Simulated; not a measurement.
**BiN, from a guessed structure to a relaxed one**

It takes space group Fm-3m (No. 225, cubic). The conventional cell has a = 5.083 Å, b = 5.083 Å, c = 5.083 Å, α = 90.00°, β = 90.00°, γ = 90.00°. Nearest to Bi lie 6 N at 2.54 Å. N has 6 Bi at 2.54 Å nearest. Farther neighbours and most contacts between anions are not listed.

* method: DFT, PBEsol, plane-wave PAW, files of the set soft_1, scalar-relativistic, no spin, cell and ions relaxed at zero pressure; PAW set soft_1
* program: unnamed code
* settings: cutoff 420 eV, 9×9×9 k-mesh, Fermi-Dirac occupations, smearing width 0.05 eV, PAW set soft 1
* cost: 1 run, 2.7 s in all on 4 threads of Arm Neoverse V1, shared host (the runs of this entry)
* notes: Spin-orbit coupling is left out, which can matter for elements this heavy.
* space group, relaxed: Fm-3m
* conventional cell: a = 5.083, b = 5.083, c = 5.083 Å; α = 90.0°, β = 90.0°, γ = 90.0°
* volume per atom: 16.42 Å³ (guess 19.07)

BiN relaxes to Fm-3m with a = 5.083, b = 5.083 and c = 5.083 Å. The guessed volume was 16 % too large.

[Hosts, paths, dates, database ids (printed as entryN), source tags and the programs' standing remarks are cut or masked in the printed files.]
